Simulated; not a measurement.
# Simulated STM of Mo2NCl2 MXene, 2 layers, AA, part 4 of 4

Aim: Tersoff-Hamann images and vacuum spectra of Mo2NCl2 MXene, 2 layers, AA.

Plane-wave DFT, PBE-D3(BJ), built-in PAW (the session's first sound run).

So far, work function, upper face (eV): step 3 (band densities for the images, PBE D3(BJ)) 4.22; step 4 (another functional: hamiltonian.xc = "rpbe") 4.11; step 5 (another functional: hamiltonian.xc = "r2scan") 4.36.

## 7. Varying the input

Level of this step: plane-wave DFT, PBE-D3(BJ), built-in PAW; Tersoff-Hamann images.

An input spoilt on purpose, to show how the run answers: it repeats the earlier run that gave the images with efield.ramp_position from 0.97 to 0.475, and scf.max_iter set to 80; its output block differs too.

input.yaml

```yaml
crystal:
  lattice:
    - [2.9433359911, 0.0, 0.0]
    - [-1.4716679956, 2.5490037402, 0.0]
    - [0.0, 0.0, 32.9950870537]
  atoms:
    - { symbol: Cl, position: [0.3333333333, 0.6666666667, 0.2576141104] }
    - { symbol: Mo, position: [0.6666666667, 0.3333333333, 0.3129827791] }
    - { symbol: "N", position: [0.0, 0.0, 0.3552525887] }
    - { symbol: Mo, position: [0.3333333333, 0.6666666667, 0.3975308684] }
    - { symbol: Cl, position: [0.6666666667, 0.3333333333, 0.4527622213] }
    - { symbol: Cl, position: [0.3333333333, 0.6666666667, 0.5472377787] }
    - { symbol: Mo, position: [0.6666666667, 0.3333333333, 0.6024691316] }
    - { symbol: "N", position: [0.0, 0.0, 0.6447474113] }
    - { symbol: Mo, position: [0.3333333333, 0.6666666667, 0.6870172209] }
    - { symbol: Cl, position: [0.6666666667, 0.3333333333, 0.7423858896] }
kpoints:
  mp_grid: { grid: [24, 24, 1] }
hamiltonian:
  xc: pbe
  dispersion: d3bj
scf:
  occupations: { method: fermi_dirac, width: 0.05 }
  convergence: { dr2_threshold: 1.0e-09 }
  n_extra_bands: 18
  max_iter: 80
efield:
  axis: 3
  dipole_correction: true
  ramp_position: 0.475
  ramp_width: 0.06
output:
  band_densities: [{ e_range: [-2.0, 0] }, { e_range: [0, 2.0] }]
  write_potential: true
  write_density: true
  volumetric_format: npy
```

Command:

```sh
dft run input.yaml --threads 4 --pin off --max-ram 12288MiB --backend cpu --events-out ev --progress --plain --runs-dir out
```

Numbers of over 12 decimals in the logs are rounded to 6 here.

Output:

```text
scf.n_extra_bands = 18 over 47 filled bands (N_el = 94.0): the run solves 65 bands
Engine: dft, aarch64-unknown-linux-gnu
Pseudopotentials: kind: paw
Pseudopotential: Cl, paw, valence charge 7, recommended cutoff 420 eV (normal), Cl.paw
Pseudopotential: Mo, paw, valence charge 14, recommended cutoff 420 eV (normal), Mo.paw
Pseudopotential: N, paw, valence charge 5, recommended cutoff 420 eV (normal), N.paw
Functional definition: PBE
  parameter kappa = 0.804
  parameter beta = 0.066725
  exchange = pbe_x(kappa = kappa, mu = beta*pi^2/3)
  correlation = pbe_c(beta = beta)
Crystal: 10 atoms, lattice volume = 247.548 Å³
Basis set: ecut = 420 eV, 4779 PW (Γ)
Bands: 65, of which v1, the nominal top of the filled ones, is band 47 counted from 1 (46 counted from 0)
Symmetry: 6 space group operations
k-points: 61 of 576 (time reversal used)
Non-local potential: Cl, projectors of the file, l = 0: 2, l = 1: 2, l = 2: 2
Non-local potential: Mo, projectors of the file, l = 0: 3, l = 1: 2, l = 2: 2, l = 3: 1
Non-local potential: N, projectors of the file, l = 0: 2, l = 1: 2, l = 2: 1
PAW form: soft (Blöchl's): semilocal exchange-correlation on the pseudo side does not see the compensation charge
PAW one-centre angular grid: Cl, 110 points (default); XC on 64 Gauss nodes
PAW one-centre angular grid: Mo, 590 points (default); XC on 64 Gauss nodes
PAW one-centre angular grid: N, 110 points (default); XC on 64 Gauss nodes
Initial density: superposition of atomic densities (neutral atoms: chi_scale 0, normalization atom), corrected by the library's trained network
Initial wavefunctions: pseudopotential atomic-orbital guess
Functional: x = pbe(κ = 0.804, μ = 0.219515), c = pbe(β = 0.066725)
SCF iter   1: F=—  HF=-28754.196360 eV  |F-HF|=—  |Δ(HF+E_count)|=         —  Δρ=8.33e-1  dr2=1.06e5  ethr=1.77e-3  p=-6.346 e·Å  D=-4.64e0 V/Å  ΔV_dip=153.05 eV  dr2_dipole=4.90e5  V_vac-E_F(+/−)=93.52/-44.59 eV  ⟨swp⟩=47.4  Hψ=85228  notcnv=0  defer=733
efield: sawtooth ramp at fractional position 0.4750 (set: `efield.ramp_position`, or a place that a band, a saddle search or an elastic batch's reference lends), width 0.0600; the density the first Hamiltonian is built on has a dipole p = -6.346 e·Å; the dipole correction subtracts the counter field D = -4.64e0 V/Å, which shifts the + side's vacuum level by +153.05 eV against the − side's; the planar-averaged density in the ramp window peaks in size at 6.5e-1 e/Å³
preconditioner: auto → LDOS  [metal: Δε(μ)=0.048 eV  Ē_g=16.827 eV  σ=0.050 eV  W_gap=0.23  n_scr=24 (ndim 8)  ℏωp=16.4 eV  f_vac=0.427  D(μ)=2.15/eV (n_scr^D=12)  β→1.0]
SCF iter   2: F=—  HF=-955365.374594 eV  |F-HF|=—  |Δ(HF+E_count)|=    9.27e5  Δρ=2.87e0  dr2=4.17e5  ethr=1.77e-3  p=600.107 e·Å  D=4.39e2 V/Å  ΔV_dip=-14473.73 eV  dr2_dipole=1.22e6  V_vac-E_F(+/−)=58.43/14469.94 eV  ⟨swp⟩=46.0  Hψ=215440  notcnv=2988  defer=976  recentre
[...]
SCF iter   5: F=—  HF=-87058.687820 eV  |F-HF|=—  |Δ(HF+E_count)|=    5.47e4  Δρ=1.40e0  dr2=2.77e5  ethr=1.77e-3  p=62.837 e·Å  D=4.59e1 V/Å  ΔV_dip=-1515.54 eV  dr2_dipole=3.09e5  V_vac-E_F(+/−)=38.33/1539.27 eV  ⟨swp⟩=46.0  Hψ=140906  notcnv=1155  defer=1041
SCF iter   6: F=—  HF=-77396.165047 eV  |F-HF|=—  |Δ(HF+E_count)|=    9.66e3  Δρ=1.30e0  dr2=2.51e5  ethr=1.77e-3  p=57.021 e·Å  D=4.17e1 V/Å  ΔV_dip=-1375.25 eV  dr2_dipole=3.16e5  V_vac-E_F(+/−)=-3.04/1358.80 eV  ⟨swp⟩=46.0  Hψ=89919  notcnv=297  defer=1049
SCF iter   7: F=—  HF=-61802.793391 eV  |F-HF|=—  |Δ(HF+E_count)|=    1.56e4  Δρ=9.72e-1  dr2=1.45e5  ethr=1.77e-3  p=46.519 e·Å  D=3.40e1 V/Å  ΔV_dip=-1121.98 eV  dr2_dipole=4.02e5  V_vac-E_F(+/−)=-24.13/1087.69 eV  ⟨swp⟩=46.0  Hψ=137000  notcnv=265  defer=1018
SCF iter   8: F=—  HF=-46576.834727 eV  |F-HF|=—  |Δ(HF+E_count)|=    1.52e4  Δρ=1.14e0  dr2=3.17e5  ethr=1.77e-3  p=18.544 e·Å  D=1.36e1 V/Å  ΔV_dip=-447.26 eV  dr2_dipole=9.55e4  V_vac-E_F(+/−)=187.35/612.13 eV  ⟨swp⟩=46.0  Hψ=241016  notcnv=1681  defer=989
SCF iter   9: F=—  HF=-51915.651779 eV  |F-HF|=—  |Δ(HF+E_count)|=    5.34e3  Δρ=1.04e0  dr2=2.08e5  ethr=1.77e-3  p=33.104 e·Å  D=2.42e1 V/Å  ΔV_dip=-798.43 eV  dr2_dipole=3.28e5  V_vac-E_F(+/−)=24.97/812.15 eV  ⟨swp⟩=46.0  Hψ=201684  notcnv=276  defer=1014
SCF iter  10: F=—  HF=-34268.450629 eV  |F-HF|=—  |Δ(HF+E_count)|=    1.76e4  Δρ=7.36e-1  dr2=9.36e4  ethr=1.77e-3  p=16.435 e·Å  D=1.20e1 V/Å  ΔV_dip=-396.38 eV  dr2_dipole=9.41e4  V_vac-E_F(+/−)=18.79/408.12 eV  ⟨swp⟩=46.0  Hψ=123523  notcnv=322  defer=994
[...]
SCF iter  16: F=—  HF=-26074.569884 eV  |F-HF|=—  |Δ(HF+E_count)|=    6.20e1  Δρ=4.59e-1  dr2=1.13e4  ethr=1.77e-3  p=3.665 e·Å  D=2.68e0 V/Å  ΔV_dip=-88.39 eV  dr2_dipole=5.95e4  V_vac-E_F(+/−)=-21.30/71.20 eV  ⟨swp⟩=27.7  Hψ=46377  notcnv=0  defer=820  recentre
[...]
SCF iter  18: F=—  HF=-25754.261474 eV  |F-HF|=—  |Δ(HF+E_count)|=    2.91e3  Δρ=3.93e-1  dr2=5.38e3  ethr=1.77e-3  p=2.449 e·Å  D=1.79e0 V/Å  ΔV_dip=-59.07 eV  dr2_dipole=5.83e3  V_vac-E_F(+/−)=-6.51/57.48 eV  ⟨swp⟩=34.1  Hψ=121725  notcnv=0  defer=828
SCF iter  19: F=—  HF=-25580.650957 eV  |F-HF|=—  |Δ(HF+E_count)|=    1.74e2  Δρ=4.55e-1  dr2=1.66e4  ethr=1.77e-3  p=1.221 e·Å  D=8.93e-1 V/Å  ΔV_dip=-29.46 eV  dr2_dipole=1.68e4  V_vac-E_F(+/−)=-9.22/26.98 eV  ⟨swp⟩=37.6  Hψ=71876  notcnv=6  defer=654  recentre
SCF iter  20: F=—  HF=-25167.752584 eV  |F-HF|=—  |Δ(HF+E_count)|=    4.13e2  Δρ=2.90e-1  dr2=3.92e3  ethr=1.77e-3  p=0.215 e·Å  D=1.57e-1 V/Å  ΔV_dip=-5.19 eV  dr2_dipole=6.38e3  V_vac-E_F(+/−)=-7.82/7.09 eV  ⟨swp⟩=24.6  Hψ=54315  notcnv=2  defer=744
SCF iter  21: F=—  HF=-25003.609766 eV  |F-HF|=—  |Δ(HF+E_count)|=    1.64e2  Δρ=1.89e-1  dr2=1.17e3  ethr=1.77e-3  p=-0.684 e·Å  D=-5.00e-1 V/Å  ΔV_dip=16.50 eV  dr2_dipole=1.48e3  V_vac-E_F(+/−)=-9.20/-10.95 eV  ⟨swp⟩=20.7  Hψ=44343  notcnv=0  defer=638
SCF iter  22: F=—  HF=-25145.886970 eV  |F-HF|=—  |Δ(HF+E_count)|=    1.42e2  Δρ=2.79e-1  dr2=6.06e3  ethr=1.77e-3  p=0.776 e·Å  D=5.68e-1 V/Å  ΔV_dip=-18.73 eV  dr2_dipole=2.48e4  V_vac-E_F(+/−)=-10.10/17.53 eV  ⟨swp⟩=21.7  Hψ=42615  notcnv=0  defer=597  recentre
SCF iter  23: F=—  HF=-25045.181924 eV  |F-HF|=—  |Δ(HF+E_count)|=    1.01e2  Δρ=2.87e-1  dr2=3.86e3  ethr=1.77e-3  p=-1.567 e·Å  D=-1.15e0 V/Å  ΔV_dip=37.79 eV  dr2_dipole=2.39e2  V_vac-E_F(+/−)=-5.91/-28.17 eV  ⟨swp⟩=21.7  Hψ=54796  notcnv=0  defer=660
Error: SIGTERM received: cancelled by the caller after 23 completed SCF iterations
```

Wall time 10 min (4 threads of Arm Neoverse V1, shared host); peak memory 1 GiB.

Residual by cycle:

cycle, log10 residual and a bar from the least value:
```
        1        5.0 #########################
        3        5.3 ############################
        5        5.4 ##############################
        7        5.2 ##########################
        9        5.3 ############################
       11        5.1 #########################
       13        5.2 ###########################
       15        3.8 #########
       17        5.1 ##########################
       19        4.2 ###############
       21        3.1 
       23        3.6 #######
```

The run was cut off at its time limit.

After 23 cycles the residual stands at 3865.

The program's message: “Error: SIGTERM received: cancelled by the caller after 23 completed SCF iterations”

The fault put into the input: the ramp among the atoms.

## 8. Results

```yaml
work_function: 4.22 eV
filled_states_sample_bias_minus_0p8_v_setpoint_the_mean_density_at_3p5_a: corrugation 0.040 Å, highest over Cl
filled_states_sample_bias_minus_2_v_setpoint_the_mean_density_at_3p5_a: corrugation 0.037 Å, highest over Cl
filled_states_sample_bias_minus_3_v_setpoint_the_mean_density_at_3p5_a: corrugation 0.046 Å, highest over Cl
empty_states_sample_bias_plus_0p8_v_setpoint_the_mean_density_at_3p5_a: corrugation 0.039 Å, highest over Mo
empty_states_sample_bias_plus_2_v_setpoint_the_mean_density_at_3p5_a: corrugation 0.042 Å, highest over Mo
empty_states_sample_bias_plus_3_v_setpoint_the_mean_density_at_3p5_a: corrugation 0.080 Å, highest over Cl
```

In words: The bright spots lie over Cl in the filled states and over Mo or, by bias and height, over Cl in the empty states, with corrugations from 0.037 to 0.080 Å. Between 3 and 5 Å the density falls as exp(−2κz) with κ from 0.98 to 1.29 Å⁻¹, so the current drops by a factor of 7.0 to 13 per ångström. The Tersoff-Hamann model takes an s-wave tip and leaves out forces between tip and sample. The first relaxation ran with spin and lost its moment, and the later runs have none; other magnetic states were not tried. Spin-orbit coupling is left out, which matters for the bands of elements this heavy. The MXene's terminations sit over the metal atoms of its far layer; the site over carbon or nitrogen, which some compounds prefer, was not run.

[Logs are printed without paths, hosts, clocks, repeated set-up lines and the standing remarks that a program may print on its own settings, such as how far it seeks lower states.]

[Hosts, paths, dates, database ids (printed as entryN), source tags and the programs' standing remarks are cut or masked in the printed files.]
